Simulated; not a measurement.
Entries from a set of simulations; values are calculated unless marked as measured.

```json
{"subject": "PtC (model cell, started as zinc blende): phonons and vibrational spectra", "lattice_ang": [[0.0, 2.3588, 2.3588], [2.3588, -0.0, 2.3588], [2.3588, 2.3588, -0.0]], "atoms": [["Pt", 0.0, 1.0, 1.0], ["C", 0.25, 0.25, 0.25]], "method": "DFT PBE, scalar-relativistic, plane waves, PAW", "program": "unnamed code", "settings_of_one_run": "cutoff 420 eV, 16×16×16 k-mesh, 4×4×4 q-mesh, Methfessel-Paxton occupations, smearing width 0.15 eV", "cost": "5 runs, 8.6 min in all on 4 threads of Arm Neoverse V1, shared host (the runs of this entry)", "notes": "The structure was built from a prototype and need not be the compound’s stable phase. The program’s warnings: phonon interpolation lacks quadrupole term. With no gap, or one that is small against the smearing, the frequencies hang on the k mesh and the smearing, most of all near Kohn anomalies. Spin-orbit coupling is left out, which can matter for the heavy elements here. The starting cell was built on a prototype and not taken from a measurement, so the phase need not exist. These are harmonic frequencies at zero temperature: anharmonic shifts, linewidths and thermal expansion are left out.", "results": {"space_group_after_relaxation_within_0p01_a": "F-43m", "volume_per_atom": "13.1 Å³", "electronic_character": "no gap on this mesh", "highest_optical_mode_at_the_zone_centre_no_lo_to_term": "537 cm⁻¹", "lowest_optical_zone_centre_mode": "537 cm⁻¹", "lowest_mode_on_the_q_mesh_acoustic_modes_at_gamma_apart": "43.4 cm⁻¹", "highest_frequency_on_the_path_or_at_a_solved_wavevector": "612 cm⁻¹", "zero_point_energy_per_atom": "56.5 meV", "heat_capacity_at_300_k": "19.8 J/(mol atoms K)", "vibrational_entropy_at_300_k": "29.2 J/(mol atoms K)", "debye_temperature_second_moment": "702 K", "imaginary_modes_on_the_4x4x4_q_mesh": "none"}}
```

[Logs are printed without paths, hosts, clocks, repeated set-up lines and the standing remarks that a program may print on its own settings, such as how far it seeks lower states.]

[Hosts, paths, dates, database ids (printed as entryN), source tags and the programs' standing remarks are cut or masked in the printed files.]
